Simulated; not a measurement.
# Bi2Te2Se quintuple layer monolayer in a perpendicular field, part 2 of 2

What dipole does a perpendicular field induce in the Bi2Te2Se quintuple layer monolayer, and does the gap follow? A positive field points along +c.

Plane-wave DFT, PBE-D3(BJ), built-in PAW (set soft_1); PAW set soft_1.

So far. Step 2 (Relaxation): The lattice constant a goes from 4.350 to 4.273 Å.

### Step 3. Single point, field 0

A sawtooth potential applies the field, turning back in the middle of the vacuum. With the dipole correction the typed value is the field outside the slab. The induced dipole is small, so the SCF threshold is tight.

The cell differs from the one that the last finished run ended in (c 45.400 → 25.265 Å).

Contents of input.yaml:

```yaml
crystal:
  lattice:
    - [4.2728379808, 0.0, 0.0]
    - [-2.1364189904, 3.7003862376, 0.0]
    - [0.0, 0.0, 25.2647151615]
  atoms:
    - { symbol: Te, position: [0.3333333333, 0.6666666667, 0.3562280415] }
    - { symbol: Bi, position: [0.6666666667, 0.3333333333, 0.4266792122] }
    - { symbol: Se, position: [0.0, 0.0, 0.5] }
    - { symbol: Bi, position: [0.3333333333, 0.6666666667, 0.5733207878] }
    - { symbol: Te, position: [0.6666666667, 0.3333333333, 0.6437719585] }
kpoints:
  mp_grid: { grid: [12, 12, 1] }
  band_path:
    path: [[0, 0, 0], [0.5, 0, 0], [0.33333333, 0.33333333, 0], [0, 0, 0]]
    npoints: 16
hamiltonian:
  xc: pbe
  dispersion: d3bj
  pseudopotentials: { kind: paw, paw: { folder: soft_1 } }
scf:
  occupations: { method: fermi_dirac, width: 0.02585 }
  convergence: { dr2_threshold: 1.0e-10 }
efield:
  axis: 3
  dipole_correction: true
  ramp_position: 0.97
  ramp_width: 0.06
  amplitude: 0
output:
  dos: { projected: true, e_range: [-6, 5] }
  write_potential: true
  write_density: true
  volumetric_format: npy
  elf: true
```

Started as:

```bash
dft run input.yaml --threads 4 --pin off --max-ram 6144MiB --backend cpu --events-out ev --progress --plain --runs-dir out
```

Numbers of over 12 decimals in the logs are rounded to 6 here.

The log of the run:

```text
[...]
Crystal: 5 atoms, lattice volume = 399.464 Å³
Basis set: ecut = 420 eV, 7759 PW (Γ)
Bands: 47, of which v1, the nominal top of the filled ones, is band 39 counted from 1 (38 counted from 0)
Symmetry: 6 space group operations
k-points: 19 of 144 (time reversal used)
[...]
SCF iter   1: F=—  HF=-44231.343333 eV  |F-HF|=—  |Δ(HF+E_count)|=         —  Δρ=1.49e-2  dr2=2.00e0  ethr=2.60e-3  p=0.000 e·Å  D=4.37e-14 V/Å  ΔV_dip=-0.00 eV  dr2_dipole=1.95e-12  V_vac-E_F(+/−)=5.14/5.14 eV  ⟨swp⟩=1.2  Hψ=5499  notcnv=0
efield: sawtooth ramp at fractional position 0.9700 (set: `efield.ramp_position`, or a place that a band, a saddle search or an elastic batch's reference lends), width 0.0600; the density the first Hamiltonian is built on has a dipole p = 0.000 e·Å; the dipole correction subtracts the counter field D = 4.37e-14 V/Å, which shifts the + side's vacuum level by -0.00 eV against the − side's; the planar-averaged density in the ramp window peaks in size at 3.8e-6 e/Å³
[...]
SCF iter   2: F=—  HF=-44230.906518 eV  |F-HF|=—  |Δ(HF+E_count)|=   4.37e-1  Δρ=5.69e-3  dr2=3.89e-1  ethr=2.56e-3  p=0.000 e·Å  D=1.08e-8 V/Å  ΔV_dip=-0.00 eV  dr2_dipole=2.85e-10  V_vac-E_F(+/−)=5.35/5.35 eV  ⟨swp⟩=3.5  Hψ=1409  notcnv=0
[...]
SCF iter  14: F=-44230.874406 eV  HF=-44230.874406 eV  |F-HF|=1.24e-10  |Δ(HF+E_count)|=  1.38e-10  Δρ=4.53e-8  dr2=1.73e-11  ethr=1.00e-12  p=0.000 e·Å  D=5.41e-8 V/Å  ΔV_dip=-0.00 eV  dr2_dipole=8.00e-13  V_vac-E_F(+/−)=4.89/4.89 eV  ⟨swp⟩=10.4  Hψ=2780  notcnv=0
SCF 1 converged in 14 iterations: F = -44230.874406 eV  dr2 = 1.73e-11
[...]
NSCF: frozen V_eff on 49 k-points
efield: sawtooth ramp at fractional position 0.9700 (kept from the solve that this one continues, or follows in the run), width 0.0600; the density the first Hamiltonian is built on has a dipole p = 0.000 e·Å; the dipole correction subtracts the counter field D = 5.41e-8 V/Å, which shifts the + side's vacuum level by -0.00 eV against the − side's; the planar-averaged density in the ramp window peaks in size at 3.9e-6 e/Å³
[...]
SCF converged after 14 iterations
Free energy (F): -44230.874406 eV
[...]
Internal energy: -44230.874406 eV  (E = F + TS)
E sigma→0 (E₀):  -44230.874406 eV
Fermi energy:    0.715665 eV
Dipole field:    D = -0.000001 V/Å  (p = -0.000002 e·Å, saw-weighted, corrected)
Work function:   Φ+ = 4.8922 eV   Φ− = 4.8922 eV
Levels:          The Fermi level and band energies are counted from a zero that moves with the ramp; work functions are not
[...]
--- Band table (eV; the first three rows and the last of 19) ---
  k-point 0: bands = [... 35 lower, -0.4066, -0.1764, -0.1114, -0.1114, 1.1520, 2.0055, 2.0055, 2.7274, ... 4 higher]
  k-point 1: bands = [... 35 lower, -0.4954, -0.3743, -0.1273, 0.2247, 1.5470, 2.0055, 2.1240, 2.8213, ... 4 higher]
  k-point 2: bands = [... 35 lower, -0.7524, -0.1876, -0.1694, 0.0489, 1.7446, 2.3829, 2.5220, 3.0633, ... 4 higher]
  k-point 18: bands = [... 35 lower, -1.9973, -1.0904, -0.2498, -0.2498, 2.0987, 3.1564, 3.1564, 3.9920, ... 4 higher]
```

The job ended after 25 s (4 threads of Arm Neoverse V1, shared host; peak memory 1.1 GiB; 96 s of CPU time).

Reading the cycles: dr2 is the Hartree energy of the density residual (eV), the measure of convergence; HF is the Harris–Foulkes estimate of the energy, which meets the free energy F at convergence.

This step gave:

- dipole along the normal: -1.76e-6 e·Å
- gap along the path: 0.9220 eV
- smallest direct gap along the path: 1.244 eV
- ionisation energy, upper face: 5.378 eV
- electron affinity, upper face: 4.456 eV
- gap, the smaller of path and mesh: 0.9220 eV

Running mean over a fixed 2.7 Å (it still follows the layers) of the planar mean; the ramp of the sawtooth is left out. Electron's electrostatic potential energy less the Fermi level against z:

```
z (Å)  electron's electrostatic potential energy less the Fermi level (eV)
  3.5                                                                 4.89
  4.0                                                                 4.89
  4.5                                                                 4.89
  5.0                                                                 4.89
  5.5                                                                 4.88
  6.0                                                                 4.83
  6.5                                                                 4.66
  7.0                                                                 3.93
  7.5                                                                 2.47
  8.0                                                                0.929
  8.5                                                               -0.774
  9.0                                                                -2.50
  9.5                                                                -4.51
 10.0                                                                -5.50
 10.5                                                                -5.44
 11.0                                                                -4.87
 11.5                                                                -4.19
 12.0                                                                -3.02
 12.5                                                                -1.86
 13.0                                                                -2.30
 13.5                                                                -3.63
 14.0                                                                -4.54
 14.5                                                                -5.17
 15.0                                                                -5.57
 15.5                                                                -5.20
 16.0                                                                -3.60
 16.5                                                                -1.63
 17.0                                                              0.00523
 17.5                                                                 1.68
 18.0                                                                 3.18
 18.5                                                                 4.39
 19.0                                                                 4.77
 19.5                                                                 4.86
 20.0                                                                 4.88
 20.5                                                                 4.89
 21.0                                                                 4.89
 21.5                                                                 4.89
 22.0                                                                 4.89
```

The density of states has structure finer than the step of the table below, so its rows give means over 0.25 eV, whole bins alone (the curve runs from -6 to 2.41 eV). Peaks (eV: height): -3.680: 10.3, -2.280: 8.62, -1.560: 19.0, -1.290: 10.0, -1.200: 12.6, -0.840: 12.5, 1.990: 9.78.

Table of density of states by energy, zero at the Fermi level of the run, which the smearing sets inside the gap; means over each step:

```
energy (eV)  density of states (states/eV a cell)
      -5.25                                     0
      -5.00                                  1.48
      -4.75                                  2.37
      -4.50                                  1.42
      -4.25                                  1.93
      -4.00                                  2.44
      -3.75                                  4.15
      -3.50                                  3.82
      -3.25                                  4.90
      -3.00                                  3.87
      -2.75                                  4.19
      -2.50                                  5.50
      -2.25                                  5.02
      -2.00                                  2.88
      -1.75                                  2.80
      -1.50                                  5.91
      -1.25                                  8.05
      -1.00                                  4.86
      -0.75                                  5.29
      -0.50                                  1.82
      -0.25                                     0
       0.00                                     0
       0.25                                     0
       0.50                                0.0383
       0.75                                 0.187
       1.00                                  1.07
       1.25                                  2.73
       1.50                                  5.49
       1.75                                  4.66
       2.00                                  4.40
       2.25                                  5.79
```

Projected DOS per atom over height of the atomic layer and energy from the Fermi level. Layers: Te Bi Se Bi Te from below.

Ten even steps from '0' (0.00 states/eV) to '9' (1.88 states/eV), each cell a mean:
```
47074
46064
47074
12021
00000
00000
00000
10101
81718
91919
71617
42124
74447
53435
43534
44644
13531
12321
12321
01110
00000
00000
```
Columns: height of the atomic layer (Å) from 9 to 16.3; rows upwards: energy from the Fermi level (eV) from -5.96 to 2.41.

Electronic bands along the path, in eV, zero at the Fermi level of the run, which the smearing sets inside the gap:

```
  point  band 36  band 37  band 38  band 39  band 40  band 41  band 42  band 43
      Γ    -1.12    -0.89    -0.83    -0.83     0.44     1.29     1.29     2.01
halfway    -1.78    -1.52    -0.97    -0.60     0.97     1.88     2.29     2.58
      M    -2.27    -1.57    -1.19    -1.17     1.17     1.92     1.99     2.90
halfway    -2.53    -1.53    -1.30    -0.85     1.70     1.74     2.25     3.18
      K    -2.71    -1.81    -0.97    -0.97     1.38     2.44     2.44     3.28
halfway    -1.90    -1.33    -0.83    -0.76     1.56     1.70     2.06     2.74
      Γ    -1.12    -0.89    -0.83    -0.83     0.44     1.29     1.29     2.01
```

Electrostatic potential energy in the ca plane at fractional y = 0.333, with atoms of Bi and Te within 0.2 Å of it. With pseudopotentials it is smooth inside the atoms' cores, unlike the true potential.

Values in eV, 6 rows by 16 columns, each cell a mean:
```
  6   6   6   5   5   3  -8 -17   0   4   3   0 -16  -5   5   6
  6   6   6   6   5   2 -25 -35  -7   4   4  -8 -11 -17   4   6
  6   6   6   6   5   2 -23 -34  -5   4   4  -6 -18 -16   4   6
  6   6   6   5   4   2  -3  -8   2   3   2   0  -7   0   5   6
  6   6   6   5   3  -1   2   3   2   1  -2  -1   3   5   5   6
  6   6   6   5   3   0   2   2   2   2  -1  -1   3   4   5   6
```
Columns run along c (16.0 Å, from fractional 0.15 to 0.78 of the cell; values clipped at the 3rd and 97th percentile), rows up along a (4.3 Å). Atoms in or near the plane, at fractional coordinates: Bi at (0.43, 0.67), Te at (0.64, 0.67).

Valence density in the ca plane at fractional y = 0.333, with atoms of Bi and Te within 0.2 Å of it. It is the smooth field of the valence electrons, not physical close to the nuclei.

Ten steps, logarithmic in the rise over the least value, from '0' (0 e/Å³) to '9' (16 e/Å³), each cell a mean:
```
00000000000000000001111222211110001111222210
00000000000000000000112455421000000112345421
00000000000000000000013677642000000113588742
00000000000000000000014688742100000113699852
00000000000000000000013677642000000112578742
00000000000000000000112355421000000112344321
00000000000000000001111222211111001111222210
00000000000000000011111111111111111111111100
00000000000000000112221100011122112211100000
00000000000000000112211100011121112211100000
00000000000000000011111111111111111111111100
```
Columns run along c (16.0 Å, from fractional 0.07 to 0.71 of the cell), rows up along a (4.3 Å). Atoms in or near the plane, at fractional coordinates: Bi at (0.43, 0.67), Te at (0.64, 0.67).

ELF in the ca plane at fractional y = 0.333, with atoms of Bi and Te within 0.2 Å of it. It is the smooth field of the valence electrons, not physical close to the nuclei.

Values, 6 rows by 16 columns, each cell a mean:
```
0.00 0.00 0.00 0.00 0.00 0.06 0.27 0.37 0.36 0.39 0.25 0.18 0.15 0.49 0.52 0.68
0.00 0.00 0.00 0.00 0.00 0.01 0.04 0.17 0.31 0.27 0.30 0.04 0.13 0.48 0.12 0.52
0.00 0.00 0.00 0.00 0.00 0.01 0.07 0.19 0.33 0.31 0.28 0.05 0.12 0.50 0.20 0.56
0.00 0.00 0.00 0.00 0.01 0.12 0.39 0.47 0.36 0.34 0.28 0.26 0.18 0.44 0.58 0.65
0.00 0.00 0.00 0.00 0.03 0.30 0.65 0.62 0.37 0.14 0.55 0.49 0.29 0.28 0.24 0.15
0.00 0.00 0.00 0.00 0.02 0.26 0.63 0.62 0.36 0.17 0.49 0.46 0.27 0.30 0.36 0.28
```
Columns run along c (16.0 Å, from fractional 0.07 to 0.71 of the cell), rows up along a (4.3 Å). Atoms in or near the plane, at fractional coordinates: Bi at (0.43, 0.67), Te at (0.64, 0.67).

The gap is 0.92 eV, with the valence edge 5.38 eV and the conduction edge 4.46 eV under the upper vacuum level. Spin-orbit coupling, left out in this run, matters for the bands of elements this heavy.

### Step 4. Single point, field 0.1 V/Å

Edit input.yaml of step 3 so:

```diff
@@ -26,7 +26,6 @@
   dipole_correction: true
-  ramp_position: 0.97
-  ramp_width: 0.06
-  amplitude: 0
+  ramp_position: 0.9636
+  ramp_width: 0.0728
+  amplitude: 0.1
 output:
-  dos: { projected: true, e_range: [-6, 5] }
   write_potential: true
@@ -34,2 +33 @@
   volumetric_format: npy
-  elf: true
```

The log of the run:

```text
[...]
Crystal: 5 atoms, lattice volume = 399.464 Å³
Basis set: ecut = 420 eV, 7759 PW (Γ)
Bands: 47, of which v1, the nominal top of the filled ones, is band 39 counted from 1 (38 counted from 0)
Symmetry: 6 space group operations
k-points: 19 of 144 (time reversal used)
[...]
k-point 0: bands = [... 35 lower, -0.4074, -0.1765, -0.1117, -0.1117, 1.1515, 2.0049, 2.0049, 2.7269, ... 4 higher]
  k-point 1: bands = [... 35 lower, -0.4960, -0.3747, -0.1277, 0.2243, 1.5464, 2.0049, 2.1235, 2.8207, ... 4 higher]
  k-point 2: bands = [... 35 lower, -0.7529, -0.1882, -0.1698, 0.0486, 1.7440, 2.3824, 2.5212, 3.0628, ... 4 higher]
  k-point 18: bands = [... 35 lower, -1.9936, -1.0909, -0.2508, -0.2497, 2.0981, 3.1538, 3.1577, 3.9914, ... 4 higher]
[key lines of the parts left out:]
SCF converged after 13 iterations
Free energy (F): -44230.878617 eV
Fermi energy:    0.715215 eV
Dipole field:    D = 0.038152 V/Å  (p = 0.084224 e·Å, saw-weighted, corrected)
```

Elapsed: 24 s, on 4 threads; peak memory 0.96 GiB.

The dipole is 0.0842 e·Å, and the gap 0.922 eV.

### Step 5. Single point, field -0.1 V/Å

Edit input.yaml of step 4 so:

```diff
@@ -28,3 +28,3 @@
   ramp_width: 0.0728
-  amplitude: 0.1
+  amplitude: -0.1
 output:
```

The log of the run:

```text
[...]
Crystal: 5 atoms, lattice volume = 399.464 Å³
Basis set: ecut = 420 eV, 7759 PW (Γ)
Bands: 47, of which v1, the nominal top of the filled ones, is band 39 counted from 1 (38 counted from 0)
Symmetry: 6 space group operations
k-points: 19 of 144 (time reversal used)
[...]
k-point 0: bands = [... 35 lower, -0.4074, -0.1765, -0.1117, -0.1117, 1.1515, 2.0049, 2.0049, 2.7269, ... 4 higher]
  k-point 1: bands = [... 35 lower, -0.4960, -0.3747, -0.1277, 0.2243, 1.5464, 2.0049, 2.1235, 2.8207, ... 4 higher]
  k-point 2: bands = [... 35 lower, -0.7529, -0.1882, -0.1698, 0.0486, 1.7440, 2.3824, 2.5212, 3.0628, ... 4 higher]
  k-point 18: bands = [... 35 lower, -1.9936, -1.0909, -0.2508, -0.2497, 2.0981, 3.1538, 3.1577, 3.9914, ... 4 higher]
[key lines of the parts left out:]
SCF converged after 14 iterations
Free energy (F): -44230.878617 eV
Fermi energy:    0.715215 eV
Dipole field:    D = -0.038161 V/Å  (p = -0.084244 e·Å, saw-weighted, corrected)
```

It took 24 s on 4 threads; peak memory 0.96 GiB.

The dipole is -0.0842 e·Å, and the gap 0.922 eV.

### Step 6. Response, atoms held

This step: plane-wave DFT, PBE-D3(BJ), built-in PAW (set soft_1); response to a field along the normal, atoms held; PAW set soft_1.

The dipoles give the slope, and the difference of two potentials shows where the field is screened.

This step gave:

- equivalent conductor thickness p/(ε₀AE): 9.640 Å
- distance between the outer atoms: 7.265 Å

Dipole of the cell against applied field:

```
applied field (V/Å)  dipole of the cell (e·Å)
            -0.1000                   -0.0842
             0.0000                   -1.8e-6
             0.1000                    0.0842
```

Local field over the applied field, running mean. From the potentials at -0.1 and 0.1 V/Å; running mean over 2.5 Å. Local field over applied field against z:

z (Å), local field over applied field and a bar:
```
      4.5      0.998 ##############################
      5.0      0.993 ##############################
      5.5      0.980 #############################
      6.0      0.949 ############################
      6.5      0.879 ##########################
      7.0      0.756 #######################
      7.5      0.593 ##################
      8.0      0.415 ############
      8.5      0.245 #######
      9.0      0.110 ###
      9.5      0.038 #
     10.0      0.016 
     10.5      0.017 
     11.0      0.026 
     11.5      0.037 #
     12.0      0.042 #
     12.5      0.041 #
     13.0      0.041 #
     13.5      0.040 #
     14.0      0.032 #
     14.5      0.021 
     15.0      0.014 
     15.5      0.022 
     16.0      0.063 #
     16.5      0.168 #####
     17.0      0.323 #########
     17.5      0.499 ###############
     18.0      0.673 ####################
     18.5      0.821 #########################
     19.0      0.918 ############################
     19.5      0.967 #############################
     20.0      0.988 ##############################
     20.5      0.996 ##############################
     21.0      0.999 ##############################
```

Electrons, planar mean, per unit field. Induced electron density against z:

```
z (Å)  induced electron density (e/Å³ per V/Å)
    5                                   3.2e-5
    6                                   2.5e-4
    7                                  0.00149
    8                                  0.00317
    9                                   9.6e-4
   10                                  -6.1e-5
   11                                  -2.2e-4
   12                                   1.6e-4
   13                                  -1.2e-4
   14                                  -1.9e-5
   15                                   4.5e-4
   16                                  -4.8e-4
   17                                 -0.00227
   18                                 -0.00217
   19                                  -4.2e-4
   20                                  -5.6e-5
   21                                  -6.2e-6
```

The smaller of the gaps on the path and on the k-mesh, counted as 0 under 0.03 eV. The gap stays at 0.922 eV for applied field from -0.1 to 0.1 V/Å.

By hand: between -0.1 and 0.1 V/Å the dipole changes by 0.1685 e·Å, a slope of 0.8423 e·Å²/V. A perfect conductor of thickness t has p = ε₀AEt, so t = 180.95 × 0.8423 / 15.811 = 9.64 Å (e/ε₀ = 180.95 V·Å, A in Å²).

The induced dipole is that of a conductor 9.64 Å thick.

### Step 7. Results

```yaml
gap_without_field: 0.922 eV
ionisation_energy_upper_face: 5.38 eV
electron_affinity_upper_face: 4.46 eV
equivalent_conductor_thickness_atoms_held: 9.64 Å
```

The induced dipole equals that of a perfect conductor 9.64 Å thick, while the outer atoms lie 7.26 Å apart; an out-of-plane ε follows only once a thickness t is chosen, by 1 − 1/ε = 9.64 Å / t. The gap stays within 0.01 eV of 0.92 eV over the fields run, up to 0.1 V/Å in size. Semilocal functionals give gaps that are too small, and excitons are not included. Spin-orbit coupling is left out, which matters for the bands of elements this heavy.

[Logs are printed without paths, hosts, clocks, repeated set-up lines and the standing remarks that a program may print on its own settings, such as how far it seeks lower states.]

[Hosts, paths, dates, database ids (printed as entryN), source tags and the programs' standing remarks are cut or masked in the printed files.]

[Maps of the electrostatic potential energy from the program leave out the sawtooth potential of an applied field or a dipole correction, so their vacuum need not be flat; planar profiles and work functions include it.]
